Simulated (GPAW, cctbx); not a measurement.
## NaZn2Ga2: deformation density and structure factors from DFT

Question: by how much does bonding change the X-ray structure factors of NaZn2Ga2, how firmly does DFT give the change, and what does a routine refinement make of it?

The cell comes from substitution in a known structure type and wasn't matched to any measured phase. All numbers below are calculated.

**1. Relax the structure**

The density hangs on the geometry, so cell and atoms are relaxed first, with the symmetry held. The cutoff is set higher than for the density because stress converges slowly with plane waves.

Settings: GPAW 26.7.0, PBE, 570 eV, 5×5×5 k-points, Fermi–Dirac width 0.1 eV, BFGS to 0.03 eV/Å.

```text
cell
1.0
     0.000000000   -4.082000000    0.000000000
     4.082000000    0.000000000    0.000000000
    -2.041000000    2.041000000    5.643500000
Ga Zn Na
2 2 1
Direct
0.613300000 0.613300000 0.226600000
0.386700000 0.386700000 0.773400000
0.250000000 0.750000000 0.500000000
0.750000000 0.250000000 0.500000000
0.000000000 0.000000000 0.000000000
```

```console
$ OMP_NUM_THREADS=1 mpirun -n 4 gpaw python run.py > gpaw.log
```

```text
BFGS:    0       -9.773562        0.506147
BFGS:    1       -9.784305        0.417501
BFGS:    2       -9.815816        0.272390
BFGS:    3       -9.817692        0.255478
...
BFGS:   11       -9.837162        0.088990
BFGS:   12       -9.838483        0.048574
BFGS:   13       -9.838752        0.002375
cell  4.0479 4.0479 6.5847  107.90 107.90 90.00
volume 97.167 A^3, largest force 0.000 eV/A, largest stress 0.02 GPa
```

After 13 steps the volume has changed by +3.3 % and the energy by -0.065 eV; the largest stress left is 0.02 GPa. It took 2 min on 4 cores of Intel(R) Xeon(R) Platinum 8488C (Sapphire Rapids) (shared host), peak memory 1.4 GiB.

Relaxed structure: I4/mmm (no. 139), a = 4.0479 Å, b = 4.0479 Å, c = 11.8601 Å, α = 90.00°, β = 90.00°, γ = 90.00°.

```
atom  mult.    x    y       z
 Ga1      4  1/2  1/2  0.1076
 Zn1      4  1/2    0     1/4
 Na1      2    0    0       0
```

**2. The all-electron density**

X-rays see the whole electron density, so the PAW density is rebuilt with its core regions. Subtracting spherical free atoms from the same code cancels the cores and leaves the deformation density Δρ, the part due to bonding.

Settings: PBE, 450 eV, 6×6×6 k-points, Fermi–Dirac width 0.1 eV; primitive cell of 5 atoms.

```console
$ OMP_NUM_THREADS=1 mpirun -n 4 gpaw python run.py > gpaw.log
```

```text
|iter:   1|       0s |  -10.158056 | +0.21 |       |
|iter:   2|       2s |  -10.028579 | -2.08 | -1.30 |
|iter:   3|       3s |   -9.780483 | -1.54 | -1.35 |
...
|iter:   8|      10s |   -9.783847c| -6.48 | -3.91 |
|iter:   9|      12s |   -9.783847c| -7.19 | -4.38c|
|iter:  10|      12s |   -9.783847c| -7.85c| -5.29c|
```

```text
gpts.py:43: UserWarning: Initial realspace grid (20,20,35) inconsistent with symmetries.
gpts.py:43: UserWarning: Initial realspace grid (20,20,35) inconsistent with symmetries.
gpts.py:43: UserWarning: Initial realspace grid (20,20,35) inconsistent with symmetries.
gpts.py:43: UserWarning: Initial realspace grid (20,20,35) inconsistent with symmetries.
gpts.py:70: UserWarning: Using symmetrized grid: (35,35,35).
gpts.py:70: UserWarning: Using symmetrized grid: (35,35,35).
gpts.py:70: UserWarning: Using symmetrized grid: (35,35,35).
gpts.py:70: UserWarning: Using symmetrized grid: (35,35,35).
grid (70, 70, 70)  electrons 133.000  moved by bonding 0.712 e
deformation density beyond 0.5 A of the nuclei: max 0.087, min -0.061 e/A^3
atom        x       y       z   Voronoi charge  moment
Ga1    0.6076  0.6076  0.2152     -0.121       0.00
Ga2    0.3924  0.3924  0.7848     -0.121       0.00
Zn3    0.2500  0.7500  0.5000      0.048       0.00
Zn4    0.7500  0.2500  0.5000      0.048       0.00
Na5    0.0000  0.0000  0.0000      0.144       0.00
mean inner potential of superposed free atoms 15.065 V
total magnetic moment 0.000 muB
```

Deformation density in a plane through the shortest contact of the Ga atom at the origin, in 0.01 e/Å³ (clipped at ±99); x from -1.6 to 4.2 Å, y from 2.4 down to -2.4 Å:

```text
  .  -6  -1   2   2   1   0   0   0   0   1   2   2  -1  -6   .
  .  -5  -3   1   2   1   0   0   0   0   1   2   1  -3  -5   .
  .  -6  -1   2   2   1   0   0   0   0   1   2   2  -1  -6   .
 -4  -1   3   3   1   0   0   1   1   0   0   1   3   3  -1  -4
  0   3   3   0  -3  -2   0   3   3   0  -2  -3   0   3   3   0
  1   2   0  -4   .  -3   0   6   6   0  -3   .  -4   0   2   1
  1   1  -2   .   .   .  -2   7   7  -2   .   .  -2  -2   1   1
  1   2   0  -4   .  -3   0   6   6   0  -3   .  -4   0   2   1
  0   3   3   0  -3  -2   0   3   3   0  -2  -3   0   3   3   0
 -4  -1   3   3   1   0   0   1   1   0   0   1   3   3  -1  -4
  .  -6  -1   2   2   1   0   0   0   0   1   2   2  -1  -6   .
  .  -5  -3   1   2   1   0   0   0   0   1   2   1  -3  -5   .
  .  -6  -1   2   2   1   0   0   0   0   1   2   2  -1  -6   .
```

Atoms in or within 0.15 Å of the plane: Ga (0.0, 0.0), Ga (2.5, 0.0) Å. Dots mark points within about 0.45 Å of a nucleus; large values next to them are atomic features.

Ga gains most (-0.12 e) and Na loses most (+0.14 e), as electronegativity suggests. Along the shortest contact from the Ga atom at the map's origin, Ga–Ga at 2.55 Å, Δρ is +0.09 e/Å³ at the midpoint: a bond charge, the mark of covalency. At the midpoints of other shortest contacts it is +0.04 (Ga–Zn, 2.64 Å), +0.01 (Zn–Zn, 2.86 Å) and 0.00 (Ga–Na, 3.13 Å) e/Å³. Point values carry grid noise of about 0.01 e/Å³. The run needed 10 iterations, 22 s.

**3. Structure factors**

The Fourier components of Δρ, added to those of the free atoms, give the static X-ray structure factors; the Mott–Bethe relation turns them into the Fourier components V of the potential that fast electrons feel.

```text
static structure factors of the conventional cell: F in electrons, V (Mott-Bethe) in volts
   h  k  l      d  |F| table  |F| free   |F| DFT   change   |V| free  |V| DFT  change %
   0  0  2  5.9301    68.398    68.474    68.293   -0.180     2.168    2.317      6.9
   1  0  1  3.8309    67.269    67.333    67.622    0.288     2.560    2.460     -3.9
   0  0  4  2.9650    24.795    24.601    24.215   -0.386     1.054    1.134      7.6
   1  1  0  2.8623    19.937    20.071    20.263    0.191     1.146    1.109     -3.2
   1  0  3  2.8283    62.818    62.780    62.673   -0.107     2.634    2.654      0.8
   1  1  2  2.5777   136.668   136.329   135.927   -0.403     5.107    5.170      1.2
   1  1  4  2.0593   160.426   159.716   159.024   -0.692     5.061    5.131      1.4
   1  0  5  2.0465   106.305   105.904   105.434   -0.470     3.614    3.661      1.3
   2  0  0  2.0240   198.864   197.932   197.477   -0.455     6.577    6.620      0.7
   0  0  6  1.9767   130.725   130.059   129.234   -0.825     4.019    4.095      1.9
   2  0  2  1.9155    53.656    53.277    52.894   -0.382     1.541    1.574      2.1
   2  1  1  1.7895    54.862    54.610    54.525   -0.085     1.520    1.526      0.4
   2  0  4  1.6716    18.840    18.607    18.602   -0.005     0.730    0.730      0.0
   2  1  3  1.6459    51.386    51.122    50.987   -0.135     1.637    1.646      0.5
```

The largest X-ray change is -0.82 e on 006, 0.6 % of |F|. For electrons V goes as (Z − F)/g², so a change of F counts against Z − F, which is small at low angle and wherever the atoms' terms cancel: |V| of 004 moves by +7.6 % (1.05 to 1.13 V) against -1.6 % in |F|. The tabulated Hartree–Fock atoms differ from the free DFT atoms by up to 0.93 e, so the choice of reference atom matters too.

**4. Which functional?**

The same geometry is run with other functionals, to see whether the bonding signal is larger than the spread between approximations. Free atoms are LDA for LDA and PBE otherwise. Any other changed setting is in the row's label.

| run | ΔF 006 (e) | ΔF 114 (e) | ΔF 105 (e) | q(Ga) (e) | moved (e) | time |
| --- | --- | --- | --- | --- | --- | --- |
| PBE | -0.825 | -0.692 | -0.470 | -0.121 | 0.712 | 22 s |
| LDA | -0.804 | -0.668 | -0.453 | -0.117 | 0.684 | 20 s |
| RPBE | -0.827 | -0.696 | -0.464 | -0.123 | 0.746 | 20 s |

At the base's settings ΔF(006) spans -0.827 to -0.804 e, a spread of 3 % of the PBE value; over the three listed reflections the spread is at most 4 %, so sign and size hold across the functionals. Times are from shared hosts.

**5. What a spherical-atom refinement makes of it**

Routine crystallography fits spherical atoms. To see the bias, intensities are simulated from tabulated atoms plus the DFT change ΔF, so that bonding alone can misfit (3242 reflections of the full sphere, merged to the counts below, to 0.5 Å, 1 % proportional noise plus counting noise, assumed isotropic U as listed, Δρ smeared by the mean U) and refined with cctbx over different ranges.

| range | data | R1 | GooF | U Ga1 (true 0.0095) | U Zn1 (true 0.0096) | U Na1 (true 0.0131) | largest shift (Å) | Δρ max, min (e/Å³) |
| --- | --- | --- | --- | --- | --- | --- | --- | --- |
| all data | 279 | 0.0045 | 1.04 | 0.0095 | 0.0096 | 0.0131 | 0.0001 | 0.19, -0.24 |
| low resolution, d > 0.84 | 72 | 0.0032 | 1.03 | 0.0093 | 0.0094 | 0.0127 | 0.0002 | 0.10, -0.09 |
| high order, d < 0.75 | 183 | 0.0059 | 1.02 | 0.0095 | 0.0096 | 0.0132 | 0.0001 | 0.17, -0.17 |
| occupancies free, d > 0.7 | 113 | 0.0032 | 0.98 | 0.0094 | 0.0095 | 0.0131 | 0.0001 | 0.14, -0.12 |

With all data GooF is 1.04, so at this noise the bonding hardly shows; the top residual peak, near noise level, lies 1.56 Å from Ga and 1.56 Å from Ga, between them. No U is off by more than 3 s.u. at low resolution. With Ga1 held at 1 and the scale free, the other occupancies refine to Zn1 0.998(0.001) and Na1 1.001(0.004), within three s.u. of full.

**6. Answer**

Bonding moves 0.71 e in the primitive cell of NaZn2Ga2 and changes the structure factors of the conventional cell in the table above by at most 0.82 e (006, 0.6 %), and among reflections above 2 % of the strongest by up to 1.6 % (004). The shortest bond, Ga–Ga, has Δρ = +0.09 e/Å³ at its midpoint, a covalent bond charge. At the base's settings ΔF(006) spans -0.827 to -0.804 e, a spread of 3 % of the PBE value; over the three listed reflections the spread is at most 4 %, so sign and size hold across the functionals. With all data GooF is 1.04, so at this noise the bonding hardly shows. Limits: static density, frozen cores, no spin–orbit coupling.

[Outputs are excerpts: Python notices, other lines and further rows are left out; steps that failed or that the build refused (PBEsol, TPSS) are not shown.]

[Logs are printed without paths, hosts, clocks, repeated set-up lines and the standing remarks that a program may print on its own settings, such as how far it seeks lower states.]
